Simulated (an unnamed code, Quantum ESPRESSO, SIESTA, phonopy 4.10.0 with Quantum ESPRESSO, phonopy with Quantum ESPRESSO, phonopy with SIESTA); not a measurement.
## Rb3HO (Pm-3m): what a setting does to phonons from forces

Aim: how the phonons of Rb3HO (Pm-3m) from displaced cells move with one setting.

Main program and level: Quantum ESPRESSO 7.5; DFT PBEsol, plane waves, GBRV ultrasoft pseudopotentials (first level).

The structure was built from a prototype and need not be the compound's stable phase.

**1. The starting structure**

The structure is cubic, space group Pm-3m (No. 221). Conventional cell: a = 5.548 Å, b = 5.548 Å, c = 5.548 Å, α = 90.00°, β = 90.00°, γ = 90.00°. Nearest to H lie 12 Rb at 3.92 Å. Nearest to O lie 6 Rb at 2.77 Å. Rb has 2 O at 2.77 Å nearest. Farther neighbours and most contacts between anions are not listed.

**2. A first look**

A cheap run with smearing and empty bands tells whether the crystal has a gap, which sets the smearing width and the k meshes later on.

This step: DFT PBEsol, scalar-relativistic, plane waves, PAW; PAW set soft_1 (unnamed code).

input.yaml reads:

```yaml
crystal:
  lattice:
    - [5.548, 0.0, 0.0]
    - [0.0, 5.548, 0.0]
    - [0.0, 0.0, 5.548]
  atoms:
    - { symbol: H, position: [0.0, 0.0, 0.0] }
    - { symbol: O, position: [0.5, 0.5, 0.5] }
    - { symbol: Rb, position: [0.5, 0.5, 0.0] }
    - { symbol: Rb, position: [0.5, 0.0, 0.5] }
    - { symbol: Rb, position: [0.0, 0.5, 0.5] }
kpoints:
  mp_grid: { grid: [4, 4, 4] }
hamiltonian:
  xc: pbesol
  pseudopotentials: { kind: paw, paw: { folder: soft_1 }, xc_functional: pbe }
scf:
  occupations: { method: gaussian, width: 0.1 }
output:
  forces: true
  stress: true
  eigenvalues: true
```

Started as:

```sh
> dft run input.yaml --threads 4 --pin off --max-ram 9216MiB --backend cpu --events-out ev --progress --plain --runs-dir out
```

Numbers of over 12 decimals in the logs are rounded to 6 here.

Log:

```text
Engine: dft, x86_64-unknown-linux-gnu
Pseudopotentials: kind: paw
Pseudopotential: H, paw, valence charge 1, recommended cutoff 420 eV (normal), soft_1/H.paw
Pseudopotential: O, paw, valence charge 6, recommended cutoff 420 eV (normal), soft_1/O.paw
Pseudopotential: Rb, paw, valence charge 9, recommended cutoff 420 eV (normal), soft_1/Rb.paw
Functional definition: PBEsol
  exchange = pbesol_x
  correlation = pbesol_c
Crystal: 5 atoms, lattice volume = 170.769 Å³
Basis set: ecut = 420 eV, 3287 PW (Γ), exchange–correlation on 80×80×80 points (8 copies of the dense FFT grid, shifted against one another)
Bands: 22, of which v1, the nominal top of the filled ones, is band 17 counted from 1 (16 counted from 0)
Symmetry: 48 space group operations
Space group: Pm-3m (ITA 221), of the structure as read, at distance tolerance 5.5e-5 Å
k-points: 10 of 64
Non-local potential: H, projectors of the file, l = 0: 2, l = 1: 1
[...]
Σ components = -10227.689883   (vs F -10227.689883, Δ=0.00e0)
--- Forces (eV/Å), atoms counted from 1 ---
  atom   1  H     -0.00000000     0.00000000     0.00000000
  atom   2  O      0.00000000    -0.00000000     0.00000000
  atom   3  Rb    -0.00000000     0.00000000     0.00000000
  atom   4  Rb    -0.00000000     0.00000000     0.00000000
  atom   5  Rb     0.00000000     0.00000000    -0.00000000
  max |Σ_I F_I| component: 1.61e-29 eV/Å
--- Stress (GPa, compression-positive) ---
       -1.105728      -0.000000       0.000000
       -0.000000      -1.105728       0.000000
        0.000000       0.000000      -1.105728
  P = ⅓ Tr σ = -1.1057 GPa (-11.057 kbar)
--- Band table (eV; the first three rows and the last of 10) ---
  k-point 0: bands = [... 13 lower, 1.2106, 3.3401, 3.3401, 3.3401, 5.6422, 6.0596, 6.0596, 7.2190]
  k-point 1: bands = [... 13 lower, 1.4147, 2.9134, 3.2944, 3.2944, 5.0736, 6.2621, 6.5149, 7.1477]
  k-point 2: bands = [... 13 lower, 1.6576, 2.5440, 3.2517, 3.2517, 4.4729, 6.8066, 7.0486, 7.0486]
  k-point 9: bands = [... 13 lower, 1.7579, 2.2390, 2.2390, 2.2390, 6.8013, 6.8013, 6.8013, 7.0801]
[key lines of the parts left out:]
SCF converged after 10 iterations
Free energy (F): -10227.689883 eV
Fermi energy:    3.906571 eV
```

Elapsed: 2.8 s, on 4 threads of Intel Xeon at 2.50GHz (Skylake/Cascade Lake), shared host; peak memory 0.42 GiB; 7.2 s of CPU time.

Worked out from the results:

| Item | Value |
| --- | --- |
| pressure | -1.106 GPa |
| gap on the k-mesh | 1.133 eV |
| volume per atom | 34.15 Å³ |

A gap of 1.1 eV opens on this mesh, so the crystal is taken as an insulator; the start stands at -1.1 GPa.

**3. The level's own cell, Quantum ESPRESSO PBEsol**

A level has its own equilibrium cell, which is sought here; levels that aren't relaxed below take the first one's cell. Plane waves with GBRV ultrasoft potentials: the basis doesn't move with the atoms and converges with the cutoff.

This step: DFT PBEsol, plane waves, GBRV ultrasoft pseudopotentials (Quantum ESPRESSO 7.5).

relax.py reads:

```python
import os
import numpy as np
from ase.io import read, write
from ase.calculators.espresso import Espresso, EspressoProfile
from ase.constraints import FixSymmetry
from ase.optimize import BFGS
from ase.filters import FrechetCellFilter

def calculator(label):
    return Espresso(profile=EspressoProfile(command='mpirun -n 4 pw.x -nk 4', pseudo_dir=os.path.abspath('pseudo')), directory=label,
                    pseudopotentials={'H': 'H.upf', 'O': 'O.upf', 'Rb': 'Rb.upf'}, kpts=(4, 4, 4),
                    input_data=dict(ecutwfc=61.0, ecutrho=366.0, occupations='smearing', smearing='gaussian', degauss=0.002, conv_thr=1e-10,
                                    mixing_beta=0.7, electron_maxstep=200, tprnfor=True, tstress=True, disk_io='none'))

atoms = read('POSCAR')
atoms.set_constraint(FixSymmetry(atoms, symprec=1e-3))
atoms.calc = calculator('relax')
opt = BFGS(FrechetCellFilter(atoms), trajectory='relax.traj')
if not opt.run(fmax=0.002, steps=80):
    raise RuntimeError('relaxation not converged')
print('cell', atoms.cell.cellpar().round(4), 'volume per atom', round(atoms.get_volume() / len(atoms), 4))
```

POSCAR reads:

```
H  O  Rb
 1.0000000000000000
     5.5480000000000000    0.0000000000000000    0.0000000000000000
     0.0000000000000000    5.5480000000000000    0.0000000000000000
     0.0000000000000000    0.0000000000000000    5.5480000000000000
 H   O   Rb 
   1   1   3
Direct
  0.0000000000000000  0.0000000000000000  0.0000000000000000
  0.5000000000000000  0.5000000000000000  0.5000000000000000
  0.5000000000000000  0.5000000000000000  0.0000000000000000
  0.5000000000000000  0.0000000000000000  0.5000000000000000
  0.0000000000000000  0.5000000000000000  0.5000000000000000
```

Started as:

```sh
> python relax.py
```

Log:

```text
[clock times left out]
Step          Energy          fmax
BFGS:    0    -2623.114779        0.236851
BFGS:    1    -2623.117140        0.231239
BFGS:    2    -2623.160227        0.032238
BFGS:    3    -2623.161020        0.003082
BFGS:    4    -2623.161027        0.000029
cell [ 5.4086  5.4086  5.4086 90.     90.     90.    ] volume per atom 31.6439
```

Hardware: 4 MPI ranks.

Relaxation path:

```csv
step,energy less that of the first step (eV),volume (Å³)
1,0.0000,170.77
2,-0.0024,170.42
3,-0.0454,156.75
4,-0.0462,158.36
5,-0.0462,158.22
```

```csv
"conventional cell, symmetrised",before,after,change
a (Å),5.548,5.409,-2.5 %
b (Å),5.548,5.409,-2.5 %
c (Å),5.548,5.409,-2.5 %
volume (Å³/atom),34.15,31.64,-7.3 %
```

The relaxed structure:

```cif
data_structure
_symmetry_space_group_name_H-M 'P 1'
_symmetry_Int_Tables_number 1
_cell_length_a 5.4086
_cell_length_b 5.4086
_cell_length_c 5.4086
_cell_angle_alpha 90.000
_cell_angle_beta 90.000
_cell_angle_gamma 90.000
_cell_volume 158.22
loop_
_atom_site_label
_atom_site_type_symbol
_atom_site_fract_x
_atom_site_fract_y
_atom_site_fract_z
_atom_site_occupancy
H1 H 0.00000 0.00000 0.00000 1
O2 O 0.50000 0.50000 0.50000 1
Rb3 Rb 0.50000 0.50000 0.00000 1
Rb4 Rb 0.50000 0.00000 0.50000 1
Rb5 Rb 0.00000 0.50000 0.50000 1
```

Numbers from this step:

| Property | Result |
| --- | --- |
| volume per atom | 31.64 Å³ |

The cutoff is raised for this step, since the stress converges more slowly than the forces and a low one would shrink the cell.

**4. Displaced cells, Quantum ESPRESSO PBEsol (own cell)**

At the zone centre all cells move alike, so single atoms of the unit cell are moved, by 0.02 Å along the few directions that symmetry leaves unlike. A plane-wave run of another program serves as the yardstick of the series.

forces.py reads:

```python
import os
import numpy as np
from ase.io import read, write
from ase.calculators.espresso import Espresso, EspressoProfile
from glob import glob

def calculator(label):
    return Espresso(profile=EspressoProfile(command='mpirun -n 4 pw.x -nk 4', pseudo_dir=os.path.abspath('pseudo')), directory=label,
                    pseudopotentials={'H': 'H.upf', 'O': 'O.upf', 'Rb': 'Rb.upf'}, kpts=(4, 4, 4),
                    input_data=dict(ecutwfc=45.0, ecutrho=270.0, occupations='smearing', smearing='gaussian', degauss=0.002, conv_thr=1e-10,
                                    mixing_beta=0.7, electron_maxstep=200, tprnfor=True, tstress=False, disk_io='none'))

forces = []
for name in sorted(glob('POSCAR-*')):
    atoms = read(name, format='vasp')
    atoms.calc = calculator(name.replace('POSCAR', 'disp'))
    forces.append(atoms.get_forces())
    print(name, 'energy', round(atoms.get_potential_energy(), 6), 'eV  largest force', round(float(abs(forces[-1]).max()), 5), 'eV/A', flush=True)
np.save('forces.npy', np.array(forces))
```

POSCAR reads:

```
H  O  Rb
 1.0000000000000000
     5.4086217999999979    0.0000000000000000    0.0000000000000000
     0.0000000000000000    5.4086217999999979    0.0000000000000000
     0.0000000000000000    0.0000000000000000    5.4086217999999979
 H   O   Rb 
   1   1   3
Direct
  0.0000000000000000  0.0000000000000000  0.0000000000000000
  0.4999999999999999  0.4999999999999999  0.4999999999999999
  0.4999999999999999  0.4999999999999999  0.0000000000000000
  0.4999999999999999  0.0000000000000000  0.4999999999999999
  0.0000000000000000  0.4999999999999999  0.4999999999999999
```

displace.py reads:

```python
import phonopy
from phonopy.interface.calculator import read_crystal_structure, write_supercells_with_displacements

cell, info = read_crystal_structure('POSCAR', interface_mode='vasp')
ph = phonopy.Phonopy(cell, supercell_matrix=[1, 1, 1], primitive_matrix='P')
ph.generate_displacements(distance=0.02)
write_supercells_with_displacements('vasp', ph.supercell, ph.supercells_with_displacements)
ph.save('phonopy_disp.yaml')
print(len(ph.supercells_with_displacements), 'displaced supercells of', len(ph.supercell), 'atoms')
```

Started as:

```sh
> python displace.py
> python forces.py
```

Log:

```text
POSCAR-001 energy -2623.15246 eV  largest force 0.00557 eV/A
POSCAR-002 energy -2623.15211 eV  largest force 0.03485 eV/A
POSCAR-003 energy -2623.152084 eV  largest force 0.05035 eV/A
```

The largest force components lie between 0.0056 and 0.050 eV/Å. The forces are taken at 45 Ry, well under the cutoff of the relaxation, so they carry a larger basis error.

**5. Force constants by phonopy, Quantum ESPRESSO PBEsol (own cell)**

Forces over shifts give the constants, symmetry fills in the rest, and the drift of the forces is removed so that the acoustic modes vanish at Γ.

phonons.py reads:

```python
import numpy as np
import phonopy

ph = phonopy.load('phonopy_disp.yaml', produce_fc=False, is_nac=False)
f = np.load('forces.npy')
ph.forces = f - f.mean(axis=1, keepdims=True)
ph.produce_force_constants()
ph.symmetrize_force_constants()
ph.run_qpoints([[0, 0, 0]])
print('THz', np.round(ph.qpoints.frequencies[0], 3))
ph.set_irreps([0, 0, 0], degeneracy_tolerance=0.05)
ph.show_irreps()
```

Started as:

```sh
> python phonons.py
```

Log:

```text
THz [-4.656 -4.656 -4.656 -0.58  -0.58  -0.58  -0.    -0.     0.     3.922
  3.922  3.922  5.879  5.879  5.879]

-------------------------------
  Irreducible representations
-------------------------------
q-point: [0. 0. 0.]
Point group: m-3m
Point group at q-point: m-3m

Original rotation matrices:

     1         2         3         4         5         6
 --------  --------  --------  --------  --------  --------
  1  0  0  -1  0  0   0 -1  0   0  1  0  -1  0  0   1  0  0
  0  1  0   0 -1  0   1  0  0  -1  0  0   0 -1  0   0  1  0
  0  0  1   0  0 -1   0  0  1   0  0 -1   0  0  1   0  0 -1

     7         8         9        10        11        12
 --------  --------  --------  --------  --------  --------
  0  1  0   0 -1  0   1  0  0  -1  0  0   0 -1  0   0  1  0
 -1  0  0   1  0  0   0 -1  0   0  1  0  -1  0  0   1  0  0
  0  0  1   0  0 -1   0  0 -1   0  0  1   0  0 -1   0  0  1

    13        14        15        16        17        18
 --------  --------  --------  --------  --------  --------
 -1  0  0   1  0  0   0  1  0   0 -1  0   0  0  1   0  0 -1
  0  1  0   0 -1  0   1  0  0  -1  0  0   1  0  0  -1  0  0
  0  0 -1   0  0  1   0  0 -1   0  0  1   0  1  0   0 -1  0

    19        20        21        22        23        24
 --------  --------  --------  --------  --------  --------
  0  0  1   0  0 -1   0  0  1   0  0 -1   0  0  1   0  0 -1
  0 -1  0   0  1  0  -1  0  0   1  0  0   0  1  0   0 -1  0
  1  0  0  -1  0  0   0 -1  0   0  1  0  -1  0  0   1  0  0

    25        26        27        28        29        30
 --------  --------  --------  --------  --------  --------
  0  0 -1   0  0  1   0  0 -1   0  0  1   0  0 -1   0  0  1
  1  0  0  -1  0  0   0 -1  0   0  1  0  -1  0  0   1  0  0
  0 -1  0   0  1  0  -1  0  0   1  0  0   0  1  0   0 -1  0

    31        32        33        34        35        36
 --------  --------  --------  --------  --------  --------
  0  0 -1   0  0  1   0  1  0   0 -1  0   1  0  0  -1  0  0
[...]
37        38        39        40        41        42
 --------  --------  --------  --------  --------  --------
[...]
43        44        45        46        47        48
 --------  --------  --------  --------  --------  --------
[...]
Transformation matrix:

 1.000  0.000  0.000
 0.000  1.000  0.000
 0.000  0.000  1.000

Rotation matrices after transformation matrix:

     E         i        C4        S4       C4^2       sgh
 --------  --------  --------  --------  --------  --------
[...]
C4        S4       C4^2       sgh       C2        sgd
 --------  --------  --------  --------  --------  --------
[...]
C4^2       sgh       C2        sgd       C3        S6
 --------  --------  --------  --------  --------  --------
[...]
C2        sgd       C3        S6        C4        S4
 --------  --------  --------  --------  --------  --------
[...]
C3        S6        C2        sgd       C3        S6
 --------  --------  --------  --------  --------  --------
[...]
C4        S4        C3        S6        C4        S4
 --------  --------  --------  --------  --------  --------
[...]
0  1  0   0 -1  0   0  0  1   0  0 -1   0  0  1   0  0 -1
  1  0  0  -1  0  0   1  0  0  -1  0  0   0 -1  0   0  1  0

    C3        S6        C2        sgd       C3        S6
 --------  --------  --------  --------  --------  --------
  0 -1  0   0  1  0  -1  0  0   1  0  0   0 -1  0   0  1  0
  0  0  1   0  0 -1   0  0  1   0  0 -1   0  0 -1   0  0  1
 -1  0  0   1  0  0   0  1  0   0 -1  0   1  0  0  -1  0  0

    C2        sgd       C3        S6        C4        S4
 --------  --------  --------  --------  --------  --------
 -1  0  0   1  0  0   0  1  0   0 -1  0   1  0  0  -1  0  0
  0  0 -1   0  0  1   0  0 -1   0  0  1   0  0 -1   0  0  1
  0 -1  0   0  1  0  -1  0  0   1  0  0   0  1  0   0 -1  0

Character table:

  1 (  -4.656): T1u
    ( 3,   0.0) ( 3, 180.0) ( 1,   0.0) ( 1, 180.0) ( 1, 180.0) ( 1,   0.0)
    ( 1,   0.0) ( 1, 180.0) ( 1, 180.0) ( 1,   0.0) ( 1, 180.0) ( 1,   0.0)
    ( 1, 180.0) ( 1,   0.0) ( 1, 180.0) ( 1,   0.0) ( 0,   0.0) ( 0,   0.0)
    ( 1, 180.0) ( 1,   0.0) ( 0,   0.0) ( 0,   0.0) ( 1,   0.0) ( 1, 180.0)
    ( 0,   0.0) ( 0,   0.0) ( 1, 180.0) ( 1,   0.0) ( 0,   0.0) ( 0,   0.0)
    ( 1,   0.0) ( 1, 180.0) ( 0,   0.0) ( 0,   0.0) ( 1,   0.0) ( 1, 180.0)
    ( 0,   0.0) ( 0,   0.0) ( 1, 180.0) ( 1,   0.0) ( 0,   0.0) ( 0,   0.0)
    ( 1, 180.0) ( 1,   0.0) ( 0,   0.0) ( 0,   0.0) ( 1,   0.0) ( 1, 180.0)

  4 (  -0.580): T2u
    ( 3,   0.0) ( 3, 180.0) ( 1, 180.0) ( 1,   0.0) ( 1, 180.0) ( 1,   0.0)
    ( 1, 180.0) ( 1,   0.0) ( 1, 180.0) ( 1,   0.0) ( 1,   0.0) ( 1, 180.0)
    ( 1, 180.0) ( 1,   0.0) ( 1,   0.0) ( 1, 180.0) ( 0,   0.0) ( 0,   0.0)
    ( 1,   0.0) ( 1, 180.0) ( 0,   0.0) ( 0,   0.0) ( 1, 180.0) ( 1,   0.0)
    ( 0,   0.0) ( 0,   0.0) ( 1,   0.0) ( 1, 180.0) ( 0,   0.0) ( 0,   0.0)
    ( 1, 180.0) ( 1,   0.0) ( 0,   0.0) ( 0,   0.0) ( 1, 180.0) ( 1,   0.0)
    ( 0,   0.0) ( 0,   0.0) ( 1,   0.0) ( 1, 180.0) ( 0,   0.0) ( 0,   0.0)
    ( 1,   0.0) ( 1, 180.0) ( 0,   0.0) ( 0,   0.0) ( 1, 180.0) ( 1,   0.0)

  7 (  -0.000): T1u
[...]
10 (   3.922): T1u
[...]
13 (   5.879): T1u
    ( 3,   0.0) ( 3, 180.0) ( 1,   0.0) ( 1, 180.0) ( 1, 180.0) ( 1,   0.0)
    ( 1,   0.0) ( 1, 180.0) ( 1, 180.0) ( 1,   0.0) ( 1, 180.0) ( 1,   0.0)
    ( 1, 180.0) ( 1,   0.0) ( 1, 180.0) ( 1,   0.0) ( 0,   0.0) ( 0,   0.0)
    ( 1, 180.0) ( 1,   0.0) ( 0,   0.0) ( 0,   0.0) ( 1,   0.0) ( 1, 180.0)
    ( 0,   0.0) ( 0,   0.0) ( 1, 180.0) ( 1,   0.0) ( 0,   0.0) ( 0,   0.0)
    ( 1,   0.0) ( 1, 180.0) ( 0,   0.0) ( 0,   0.0) ( 1,   0.0) ( 1, 180.0)
    ( 0,   0.0) ( 0,   0.0) ( 1, 180.0) ( 1,   0.0) ( 0,   0.0) ( 0,   0.0)
    ( 1, 180.0) ( 1,   0.0) ( 0,   0.0) ( 0,   0.0) ( 1,   0.0) ( 1, 180.0)
```

Numbers from this step:

| Item | Value |
| --- | --- |
| highest optical zone-centre mode (no LO-TO term) | 196.1 cm⁻¹ |
| lowest optical zone-centre mode | -155.3 cm⁻¹ |

No LO-TO term; unit eigenvectors of the mass-weighted matrix. The modes at Γ (shares of kinetic energy by element, %) (negative means imaginary):

```csv
mode,frequency (cm⁻¹),symmetry,H %,O %,Rb %
1,-155.3,T1u,69,11,20
2,-155.3,T1u,69,11,20
3,-155.3,T1u,69,11,20
4,-19.4,T2u,0,0,100
5,-19.4,T2u,0,0,100
6,-19.4,T2u,0,0,100
7,0.0,T1u,0,6,94
8,0.0,T1u,0,6,94
9,0.0,T1u,0,6,94
10,130.8,T1u,25,2,73
11,130.8,T1u,25,2,73
12,130.8,T1u,25,2,73
13,196.1,T1u,6,82,12
14,196.1,T1u,6,82,12
15,196.1,T1u,6,82,12
```

Displacements in mode 1 (-155.3 cm⁻¹), the largest set to 1:
```
H1   0.00 -0.15  1.00
O2   0.00 -0.01  0.10
Rb3  0.00  0.00  0.04
Rb4  0.00 -0.01 -0.03
Rb5  0.00  0.00 -0.03
```

Displacements in mode 15 (196.1 cm⁻¹), the largest set to 1:
```
H1   0.00 -0.11 -1.00
O2   0.00  0.10  0.94
Rb3  0.00  0.00 -0.16
Rb4  0.00 -0.02  0.00
Rb5  0.00  0.00  0.00
```

The lowest optical mode at Γ is imaginary, 155i cm⁻¹.

**6. Displaced cells, k mesh 5×5×5**

Forces are sums over the zone, so the k mesh is scanned at a fixed cell. Strictly confined atomic orbitals (SZP) keep the basis small; forces then carry an error of the basis and a ripple from the real-space grid.

This step: DFT PBEsol, numerical atomic orbitals (SZP), PseudoDojo norm-conserving pseudopotentials converted to PSML (SIESTA 5.4.2).

forces.py reads:

```python
import os
import numpy as np
from ase.io import read, write
from ase.units import Rydberg
from ase.calculators.siesta import Siesta
from ase.calculators.siesta.parameters import Species
from glob import glob

def calculator(label):
    return Siesta(label='siesta', directory=label, command='mpirun -n 4 siesta < PREFIX.fdf > PREFIX.out', xc='PBEsol', basis_set='SZP',
                  energy_shift=0.02 * Rydberg, mesh_cutoff=800 * Rydberg, spin='non-polarized', pseudo_path=os.path.abspath('pseudo'), symlink_pseudos=True,
                  species=[Species(symbol=e, basis_set='SZP', pseudopotential=e + '.psml') for e in ['H', 'O', 'Rb']],
                  fdf_arguments={'kgrid.MonkhorstPack': ['5 0 0 0.0', '0 5 0 0.0', '0 0 5 0.0'], 'SCF.DM.Tolerance': 1e-6, 'MaxSCFIterations': 200, 'SCF.MustConverge': True,
                                 'ElectronicTemperature': '0.01 eV', 'SCF.Mixer.Weight': 0.2, 'SCF.Mixer.History': 8, 'Diag.ParallelOverK': True,
                                 'Grid.CellSampling': ['0.5 0.5 0.0', '0.5 0.0 0.5', '0.0 0.5 0.5']})

forces = []
for name in sorted(glob('POSCAR-*')):
    atoms = read(name, format='vasp')
    atoms.calc = calculator(name.replace('POSCAR', 'disp'))
    forces.append(atoms.get_forces())
    print(name, 'energy', round(atoms.get_potential_energy(), 6), 'eV  largest force', round(float(abs(forces[-1]).max()), 5), 'eV/A', flush=True)
np.save('forces.npy', np.array(forces))
```

POSCAR is that of step 4.

displace.py is that of step 4.

Started as:

```sh
> python displace.py
> python forces.py
```

Log:

```text
POSCAR-001 energy -2663.701102 eV  largest force 0.00648 eV/A
POSCAR-002 energy -2663.700258 eV  largest force 0.10266 eV/A
POSCAR-003 energy -2663.700591 eV  largest force 0.09379 eV/A
```

Hardware: 4 MPI ranks.

The largest force components lie between 0.0065 and 0.10 eV/Å.

(Continued in part 2 of 3.)

[Host names and launcher messages were left out of these logs when they were recorded.]

[Logs are printed without paths, hosts, clocks, repeated set-up lines and the standing remarks that a program may print on its own settings, such as how far it seeks lower states.]

[Hosts, paths, dates, database ids (printed as entryN), source tags and the programs' standing remarks are cut or masked in the printed files.]
